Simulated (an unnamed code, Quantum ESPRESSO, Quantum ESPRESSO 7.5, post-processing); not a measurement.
# 1T-SbSBr, 1 layer in an electric field

Wanted: polarisability and gap of 1T-SbSBr, 1 layer against a perpendicular field.

Method: plane-wave DFT, PBE, GBRV ultrasoft pseudopotentials (geometry and cross-check by the unnamed code with PAW datasets; geometry under PBE), in Quantum ESPRESSO 7.5.

Most raw output is cut from this account.

**1. Set-up**

The cell holds 3 atoms: 1 Br, 1 Sb and 1 S. Its edges and angles: a = 4.056 Å, b = 4.056 Å, c = 19.802 Å, α = 90.0°, β = 90.0°, γ = 120.0°. It derives from SbSBr. Vacuum lies along c.

This sheet is a model structure: its symmetry is held, and its stability is not tested here.

**2. Relaxation with the unnamed code**

The geometry comes first, from a plane-wave PAW code, so that the later runs on this slab share one structure.

input.yaml

```yaml
crystal:
  lattice:
    - [4.05625, 0.0, 0.0]
    - [-2.028125, 3.5128155441, 0.0]
    - [0.0, 0.0, 19.8017541666]
  atoms:
    - { symbol: Br, position: [0.6666666667, 0.3333333333, 0.4292548998] }
    - { symbol: Sb, position: [0.0, 0.0, 0.5096170335] }
    - { symbol: S, position: [0.3333333333, 0.6666666667, 0.5707451002] }
kpoints:
  mp_grid: { grid: [12, 12, 1] }
hamiltonian:
  xc: pbe
scf:
  occupations: { method: fermi_dirac, width: 0.05 }
  convergence: { dr2_threshold: 1.0e-08 }
efield:
  axis: 3
  dipole_correction: true
  ramp_position: 0.97
  ramp_width: 0.04
relax:
  f_tol: 0.01
  cell: { fix: [c, alpha, beta] }
output:
  write_potential: true
  write_density: true
  volumetric_format: npy
```

Command:

```sh
$ dft run input.yaml --threads 4 --pin off --max-ram 8192MiB --backend cpu --events-out ev --progress --plain --runs-dir out
```

It took 12 s on 4 threads of AMD EPYC 9R14 (Zen 4), shared host; peak memory 0.64 GiB; 42 s of CPU time.

Step by step:

```csv
step,energy less that of the first step (eV),largest force component (eV/Å),pressure (GPa),volume (Å³)
1,0.0000,1.7079,1.69,282.15
2,-0.2994,0.2794,0.06,284.78
3,-0.3281,0.1110,-0.14,276.52
4,-0.3302,0.0342,-0.06,274.13
5,-0.3305,0.0057,0.00,273.16
6*,-0.3302,0.0057,0.00,273.16
```

Relaxation steps marked * repeat the geometry before them on a plane-wave basis chosen anew for their cell, so energy and pressure can jump there.

```csv
cell as run,before,after,change
a (Å),4.056,3.991,-1.6 %
b (Å),4.056,3.991,-1.6 %
```

The atoms that moved most (Å, along periodic axes as changes of fractional coordinates times the final cell, across vacuum about the mean position):

```csv
atom,dx,dy,dz,length
Br1,0.000,0.000,-0.286,0.286
S3,0.000,0.000,0.228,0.228
Sb2,0.000,0.000,0.058,0.058
```

The relaxed structure:

```xyz
3
Lattice="3.9911 0.0000 0.0000 -1.9955 3.4564 0.0000 0.0000 0.0000 19.8018" Properties=species:S:1:pos:R:3
Br    1.9955    1.1521    8.2140
Sb    0.0000    0.0000   10.1496
S     0.0000    2.3042   11.5295
```

Read from the output:

* free energy: -10170.9253 eV
* Fermi energy: -1.896 eV
* gap by band count: 1.410 eV
* symmetry operations: 6
* dipole along the normal: 0.008626 e·Å
* vacuum level at the upper face over a Fermi level inside the gap: 5.407 eV
* vacuum level at the lower face over a Fermi level inside the gap: 5.520 eV

**3. Ground state: no field**

The zero-field run is the reference. tefield and dipfield are on already, so that all runs share k-points and boundary.

Level of this step: plane-wave DFT, PBE, GBRV ultrasoft pseudopotentials (Quantum ESPRESSO 7.5).

f0.in

```
&control
  prefix = 'f0'
  outdir = './out'
  pseudo_dir = './pseudo'
  calculation = 'scf'
  tprnfor = .true.
  tefield = .true.
  dipfield = .true.
/
&system
  ibrav = 0
  nat = 3
  ntyp = 3
  ecutwfc = 40
  ecutrho = 200
  occupations = 'smearing'
  smearing = 'fd'
  degauss = 0.004
  edir = 3
  emaxpos = 0.97
  eopreg = 0.04
  eamp = 0.0
/
&electrons
  conv_thr = 1e-09
  mixing_beta = 0.4
  electron_maxstep = 120
  mixing_mode = 'plain'
/
ATOMIC_SPECIES
  Br  79.9040  br_pbe_v1.4.uspp.F.UPF
  Sb  121.7600  sb_pbe_v1.4.uspp.F.UPF
  S   32.0600  s_pbe_v1.4.uspp.F.UPF
CELL_PARAMETERS angstrom
  3.99105367204459 0.00000000000000 -0.00000000000000
  -1.99552683602230 3.45635386785778 -0.00000000000000
  -0.00000000000000 -0.00000000000000 19.80175416660000
ATOMIC_POSITIONS crystal
  Br  0.666666666667 0.333333333333 0.414809869848
  Sb  0.000000000000 -0.000000000000 0.512559010396
  S   0.333333333333 0.666666666667 0.582248153257
K_POINTS automatic
  12 12 1 0 0 0
```

Command:

```sh
$ OMP_NUM_THREADS=1 mpirun -n 4 pw.x -nk 4 -in f0.in > f0.out
```

Hardware: 4 MPI ranks.

Read from the output:

- free energy: -3482.8241 eV
- Fermi energy: -1.873 eV
- dipole along the normal: 0.008848 e·Å
- valence top, on the run's zero: -2.663 eV
- conduction bottom, on the run's zero: -1.256 eV
- gap by band count: 1.406 eV

The run needed 12 iterations to bring the estimated error under 1e-09 Ry; the largest force on any atom, held or free, is 0.02 eV/Å.

**4. Electrostatic potential**

plot_num = 11 writes the bare and Hartree potential. It leaves out exchange and correlation, which fade slowly, so it flattens close to the surface.

f0.pot.in

```
&inputpp
  prefix = 'f0'
  outdir = './out'
  filplot = 'f0.pot.dat'
  plot_num = 11
/
```

Command:

```sh
$ OMP_NUM_THREADS=1 mpirun -n 4 pp.x -in f0.pot.in > f0.pot.out
```

Read from the output:

| Item | Value |
| --- | --- |
| slope of the potential above | 2.47e-5 eV/Å |
| upper vacuum line continued to the top atoms, over the valence top | 6.188 eV |
| slope of the potential below | -3.54e-6 eV/Å |
| lower vacuum line continued to the bottom atoms, over the valence top | 6.304 eV |
| vacuum level at the upper face over the valence top of the mesh | 6.189 eV |
| vacuum level at the lower face over the valence top of the mesh | 6.304 eV |

The vacuum is flat to 0.1 meV/Å, so its level is well defined. Inside the slab the curve depends on the local part of the pseudopotentials; only the vacuum level has a meaning of its own.

**5. Bands along a path: no field**

A bands run reads the converged density and follows the path given under K_POINTS.

f0.bands.in, as its differences from the input of step 3:

```diff
@@ -1,7 +1,6 @@
 &control
-  prefix = 'f0'
+  prefix = 'f0.bands'
   outdir = './out'
   pseudo_dir = './pseudo'
-  calculation = 'scf'
-  tprnfor = .true.
+  calculation = 'bands'
   tefield = .true.
@@ -22,8 +21,9 @@
   eamp = 0.0
+  nbnd = 20
 /
 &electrons
-  conv_thr = 1e-09
+  conv_thr = 1e-07
   mixing_beta = 0.4
   electron_maxstep = 120
-  mixing_mode = 'plain'
+  mixing_mode = 'local-TF'
 /
@@ -41,3 +41,7 @@
   S   0.333333333333 0.666666666667 0.582248153257
-K_POINTS automatic
-  12 12 1 0 0 0
+K_POINTS crystal_b
+4
+  0.0000000000 0.0000000000 0.0000000000 14
+  0.5000000000 0.0000000000 0.0000000000 14
+  0.3333333333 0.3333333333 0.0000000000 14
+  0.0000000000 0.0000000000 0.0000000000 1
```

Command:

```sh
$ cp -r out/f0.save out/f0.bands.save
$ cp out/f0.xml out/f0.bands.xml
$ OMP_NUM_THREADS=1 mpirun -n 4 pw.x -nk 4 -in f0.bands.in > f0.bands.out
```

Numbers from this step:

| Property | Result |
| --- | --- |
| valence top, on the run's zero | -2.625 eV |
| gap by band count | 1.368 eV |

Band numbers count within the set of bands kept for display. The electronic bands at the labelled points (eV, zero at the highest filled level of the SCF mesh; v1 is the highest filled band, c1 the lowest empty one):

```csv
point,v4,v3,v2,v1,c1,c2,c3,c4
Γ,-1.76,-1.26,-1.26,-0.50,1.41,2.56,2.56,5.63
halfway,-2.53,-1.64,-1.29,-0.17,2.12,3.27,3.41,6.04
M,-2.97,-1.64,-1.45,-0.83,2.23,3.64,3.90,5.67
halfway,-2.99,-1.79,-1.59,-0.41,2.94,3.41,3.95,6.27
K,-3.53,-1.84,-1.61,-0.27,3.30,3.59,4.04,7.48
halfway,-2.22,-1.83,-1.44,-0.03,2.60,3.05,3.54,6.27
Γ,-1.76,-1.26,-1.26,-0.50,1.41,2.56,2.56,5.63
```

Along this path the valence top lies between K and Γ and the conduction bottom at Γ.

**6. SCF with pw.x: field 0.1 V/Å**

eamp is the field in Hartree atomic units (1 a.u. = 51.42 V/Å). With dipfield on, it is the field in the vacuum beside an isolated sheet. The run starts from the density of the one before.

f1.in, as its differences from the input of step 3:

```diff
@@ -1,3 +1,3 @@
 &control
-  prefix = 'f0'
+  prefix = 'f1'
   outdir = './out'
@@ -21,3 +21,3 @@
   eopreg = 0.04
-  eamp = 0.0
+  eamp = 0.00194469
 /
@@ -28,2 +28,3 @@
   mixing_mode = 'plain'
+  startingpot = 'file'
 /
```

Command:

```sh
$ cp -r out/f0.save out/f1.save
$ OMP_NUM_THREADS=1 mpirun -n 4 pw.x -nk 4 -in f1.in > f1.out
```

This step gave:

```
free energy                          : -3482.8270 eV
Fermi energy                         : -1.859 eV
dipole along the normal              : 0.04739 e·Å
valence top, on the run's zero       : -2.647 eV
conduction bottom, on the run's zero : -1.246 eV
gap by band count                    : 1.401 eV
```

The dipole goes from 0.0088 to 0.0474 e Å, 0.3854 e Å per V/Å.

**7. Potential by pp.x**

f1.pot.in

```
&inputpp
  prefix = 'f1'
  outdir = './out'
  filplot = 'f1.pot.dat'
  plot_num = 11
/
```

Command:

```sh
$ OMP_NUM_THREADS=1 mpirun -n 4 pp.x -in f1.pot.in > f1.pot.out
```

Hardware: 4 MPI ranks.

This step gave:

* slope of the potential above: 0.1000 eV/Å
* upper vacuum line continued to the top atoms, over the valence top: 6.098 eV
* slope of the potential below: 0.09999 eV/Å
* lower vacuum line continued to the bottom atoms, over the valence top: 6.388 eV

The slope in the vacuum is 0.100 eV/Å for an applied 0.10 V/Å, as it should be.

**8. SCF with pw.x: field 0.2 V/Å**

f2.in, as its differences from the input of step 6:

```diff
@@ -1,3 +1,3 @@
 &control
-  prefix = 'f1'
+  prefix = 'f2'
   outdir = './out'
@@ -21,3 +21,3 @@
   eopreg = 0.04
-  eamp = 0.00194469
+  eamp = 0.00388938
 /
```

Command:

```sh
$ cp -r out/f0.save out/f2.save
$ OMP_NUM_THREADS=1 mpirun -n 4 pw.x -nk 4 -in f2.in > f2.out
```

Read from the output:

```
free energy                          : -3482.8336 eV
Fermi energy                         : -1.847 eV
dipole along the normal              : 0.08586 e·Å
valence top, on the run's zero       : -2.631 eV
conduction bottom, on the run's zero : -1.236 eV
gap by band count                    : 1.395 eV
```

The dipole goes from 0.0088 to 0.0859 e Å, 0.3851 e Å per V/Å.

**9. Electrostatic potential**

f2.pot.in

```
&inputpp
  prefix = 'f2'
  outdir = './out'
  filplot = 'f2.pot.dat'
  plot_num = 11
/
```

Command:

```sh
$ OMP_NUM_THREADS=1 mpirun -n 4 pp.x -in f2.pot.in > f2.pot.out
```

Read from the output:

* slope of the potential above: 0.2000 eV/Å
* upper vacuum line continued to the top atoms, over the valence top: 6.009 eV
* slope of the potential below: 0.2000 eV/Å
* lower vacuum line continued to the bottom atoms, over the valence top: 6.473 eV

The slope in the vacuum is 0.200 eV/Å for an applied 0.20 V/Å, as it should be.

**10. Bands along a path: field 0.2 V/Å**

f2.bands.in, as its differences from the input of step 5:

```diff
@@ -1,3 +1,3 @@
 &control
-  prefix = 'f0.bands'
+  prefix = 'f2.bands'
   outdir = './out'
@@ -20,3 +20,3 @@
   eopreg = 0.04
-  eamp = 0.0
+  eamp = 0.00388938
   nbnd = 20
```

Command:

```sh
$ cp -r out/f2.save out/f2.bands.save
$ cp out/f2.xml out/f2.bands.xml
$ OMP_NUM_THREADS=1 mpirun -n 4 pw.x -nk 4 -in f2.bands.in > f2.bands.out
```

Numbers from this step:

```
valence top, on the run's zero       : -2.593 eV
conduction bottom, on the run's zero : -1.237 eV
gap by band count                    : 1.356 eV
```

Band numbers count within the set of bands kept for display. The electronic bands at the labelled points (eV, zero at the highest filled level of the SCF mesh; v1 is the highest filled band, c1 the lowest empty one):

```csv
point,v4,v3,v2,v1,c1,c2,c3,c4
Γ,-1.76,-1.28,-1.28,-0.48,1.39,2.56,2.56,5.18
halfway,-2.53,-1.65,-1.31,-0.17,2.12,3.27,3.41,5.91
M,-2.98,-1.65,-1.46,-0.83,2.23,3.65,3.90,5.67
halfway,-2.99,-1.81,-1.59,-0.42,2.94,3.41,3.95,6.27
K,-3.54,-1.86,-1.61,-0.28,3.30,3.59,4.03,7.51
halfway,-2.23,-1.85,-1.45,-0.04,2.60,3.05,3.54,6.18
Γ,-1.76,-1.28,-1.28,-0.48,1.39,2.56,2.56,5.18
```

Upper empty bands that drop with the field can be states of the vacuum, held by the sawtooth; they depend on the cell's width.

Along this path the valence top lies between K and Γ and the conduction bottom at Γ.

**11. Ground state: field 0.3 V/Å**

f3.in, as its differences from the input of step 8:

```diff
@@ -1,3 +1,3 @@
 &control
-  prefix = 'f2'
+  prefix = 'f3'
   outdir = './out'
@@ -21,3 +21,3 @@
   eopreg = 0.04
-  eamp = 0.00388938
+  eamp = 0.00583407
 /
```

Command:

```sh
$ cp -r out/f0.save out/f3.save
$ OMP_NUM_THREADS=1 mpirun -n 4 pw.x -nk 4 -in f3.in > f3.out
```

Read from the output:

- free energy: -3482.8441 eV
- Fermi energy: -1.835 eV
- dipole along the normal: 0.1243 e·Å
- valence top, on the run's zero: -2.617 eV
- conduction bottom, on the run's zero: -1.228 eV
- gap by band count: 1.389 eV

The dipole goes from 0.0088 to 0.1243 e Å, 0.3850 e Å per V/Å.

**12. Potential by pp.x**

f3.pot.in

```
&inputpp
  prefix = 'f3'
  outdir = './out'
  filplot = 'f3.pot.dat'
  plot_num = 11
/
```

Command:

```sh
$ OMP_NUM_THREADS=1 mpirun -n 4 pp.x -in f3.pot.in > f3.pot.out
```

Hardware: 4 MPI ranks.

Read from the output:

| Quantity | Value |
| --- | --- |
| slope of the potential above | 0.3000 eV/Å |
| upper vacuum line continued to the top atoms, over the valence top | 5.922 eV |
| slope of the potential below | 0.3000 eV/Å |
| lower vacuum line continued to the bottom atoms, over the valence top | 6.558 eV |

The slope in the vacuum is 0.300 eV/Å for an applied 0.30 V/Å, as it should be.

Each curve counts from the valence top of its own run.

The potential energy (potential at 0 V/Å) oscillates, so the rows of the table below give means over windows of 1 Å about each position, cut where the curve ends. Its maxima inside the range that stand out by 2 % of the span (Å: eV): 8.3: 8.40, 9.0: 0.160, 11.0: -5.42. Its minima: 7.7: 1.19, 8.8: -0.727, 10.1: -10.7, 11.4: -7.44.

The runs together. Table of potential energy by z; means over each step:

```csv
z (Å),potential at 0 V/Å (eV),potential at 0.1 V/Å (eV),potential at 0.2 V/Å (eV),potential at 0.3 V/Å (eV)
0,6.30,5.66,5.03,4.39
1,6.30,5.67,5.03,4.39
2,6.30,5.77,5.23,4.69
3,6.30,5.87,5.43,4.99
4,6.30,5.97,5.63,5.29
5,6.30,6.06,5.83,5.59
6,6.25,6.11,5.97,5.84
7,5.05,5.00,4.94,4.88
8,4.93,4.91,4.89,4.87
9,-0.214,-0.222,-0.230,-0.238
10,-8.68,-8.68,-8.68,-8.68
11,-6.65,-6.65,-6.64,-6.64
12,-1.34,-1.33,-1.31,-1.30
13,5.66,5.73,5.80,5.87
14,6.16,6.32,6.48,6.64
15,6.19,6.44,6.70,6.96
16,6.19,6.55,6.90,7.26
17,6.19,6.65,7.10,7.56
18,6.19,6.75,7.30,7.86
19,6.20,6.77,7.34,7.92
```

**13. Bands along a path: field 0.3 V/Å**

f3.bands.in, as its differences from the input of step 10:

```diff
@@ -1,3 +1,3 @@
 &control
-  prefix = 'f2.bands'
+  prefix = 'f3.bands'
   outdir = './out'
@@ -20,3 +20,3 @@
   eopreg = 0.04
-  eamp = 0.00388938
+  eamp = 0.00583407
   nbnd = 20
```

Command:

```sh
$ cp -r out/f3.save out/f3.bands.save
$ cp out/f3.xml out/f3.bands.xml
$ OMP_NUM_THREADS=1 mpirun -n 4 pw.x -nk 4 -in f3.bands.in > f3.bands.out
```

Read from the output:

* valence top, on the run's zero: -2.578 eV
* gap by band count: 1.350 eV

Band numbers count within the set of bands kept for display. The electronic bands at the labelled points (eV, zero at the highest filled level of the SCF mesh; v1 is the highest filled band, c1 the lowest empty one):

```csv
point,v4,v3,v2,v1,c1,c2,c3,c4
Γ,-1.76,-1.29,-1.29,-0.47,1.39,2.56,2.56,4.82
halfway,-2.53,-1.65,-1.32,-0.17,2.12,3.27,3.41,5.58
M,-2.99,-1.66,-1.47,-0.83,2.23,3.65,3.90,5.66
halfway,-3.00,-1.82,-1.60,-0.42,2.94,3.41,3.95,6.27
K,-3.55,-1.87,-1.61,-0.28,3.30,3.59,4.03,7.53
halfway,-2.23,-1.86,-1.45,-0.04,2.61,3.04,3.54,5.84
Γ,-1.76,-1.29,-1.29,-0.47,1.39,2.56,2.56,4.82
```

Upper empty bands that drop with the field can be states of the vacuum, held by the sawtooth; they depend on the cell's width.

Along this path the valence top lies between K and Γ and the conduction bottom at Γ.

**14. Density by pp.x**

The density shows how far the electrons spill into the vacuum.

f0.rho.in

```
&inputpp
  prefix = 'f0'
  outdir = './out'
  filplot = 'f0.rho.dat'
  plot_num = 0
/
```

Command:

```sh
$ OMP_NUM_THREADS=1 mpirun -n 4 pp.x -in f0.rho.in > f0.rho.out
```

Hardware: 4 MPI ranks.

Numbers from this step:

```
electrons by integration : 28.00 e
```

Mean over planes. The valence density, planar mean by z:

z (Å), valence density, planar mean (e/Å³) and a bar:
```
      5.0       0.00 
      5.5       0.00 
      6.0       0.00 
      6.5       0.01 
      7.0       0.05 ##
      7.5       0.19 ######
      8.0       0.29 #########
      8.5       0.30 #########
      9.0       0.24 ########
      9.5       0.30 #########
     10.0       0.95 ##############################
     10.5       0.72 #######################
     11.0       0.36 ###########
     11.5       0.31 ##########
     12.0       0.24 ########
     12.5       0.09 ###
     13.0       0.02 #
     13.5       0.00 
     14.0       0.00 
     14.5       0.00 
     15.0       0.00
```

Valence density in the ca plane at fractional y = 0.333, with atoms of Br within 0.2 Å of it. It is the smooth field of the valence electrons, not physical close to the nuclei.

Ten steps, logarithmic in the rise over the least value, from '0' (0.0 e/Å³) to '9' (1.6 e/Å³), each cell a mean:
```
00000000001246777654444443211000000000000000
00000000012468988764333322110000000000000000
00000000012579898864322211100000000000000000
00000000012579898864322211100000000000000000
00000000012468888764333322110000000000000000
00000000001356787654444443211000000000000000
00000000001134555445555555321000000000000000
00000000000112333455666665431000000000000000
00000000000012233455666666431000000000000000
00000000000123454455566655421000000000000000
```
Columns run along c (16.0 Å, from fractional 0.14 to 0.95 of the cell), rows up along a (4.0 Å). Atoms in or near the plane, at fractional coordinates: Br at (0.41, 0.67).

The density integrates to 28.000 electrons, as the 28 of the input ask.

**15. Density by pp.x**

f2.rho.in

```
&inputpp
  prefix = 'f2'
  outdir = './out'
  filplot = 'f2.rho.dat'
  plot_num = 0
/
```

Command:

```sh
$ OMP_NUM_THREADS=1 mpirun -n 4 pp.x -in f2.rho.in > f2.rho.out
```

**16. Charge moved by a field of 0.2 V/Å**

Numbers from this step:

* largest charge moved across a plane: 0.001112 e/Å²
* dipole step: -1.010 eV

Planar mean against z:

```csv
z (Å),planar mean (e/Å³)
2,7.4e-9
3,8.5e-8
4,1.0e-6
5,1.2e-5
6,1.1e-4
7,6.1e-4
8,2.7e-4
9,-1.8e-5
10,1.0e-4
11,-1.7e-4
12,-4.6e-4
13,-4.1e-4
14,-6.3e-5
15,-6.5e-6
16,-5.7e-7
17,-4.8e-8
```

The running integral, electrons below z by z:

z (Å), running integral, electrons below z (e/Å²) and a bar:
```
        3    0.00000 
        4    0.00000 
        5    0.00001 
        6    0.00006 ##
        7    0.00040 ###########
        8    0.00095 ##########################
        9    0.00104 #############################
       10    0.00105 #############################
       11    0.00108 ##############################
       12    0.00078 ######################
       13    0.00020 ######
       14    0.00002 #
       15    0.00000 
       16    0.00000 
       17    0.00000
```

(Continued in part 2 of 2.)

[Logs are printed without paths, hosts, clocks, repeated set-up lines and the standing remarks that a program may print on its own settings, such as how far it seeks lower states.]

[Hosts, paths, dates, database ids (printed as entryN), source tags and the programs' standing remarks are cut or masked in the printed files.]

[Maps of the electrostatic potential energy from the unnamed code leave out the sawtooth potential of an applied field or a dipole correction, so their vacuum need not be flat; planar profiles and work functions include it.]
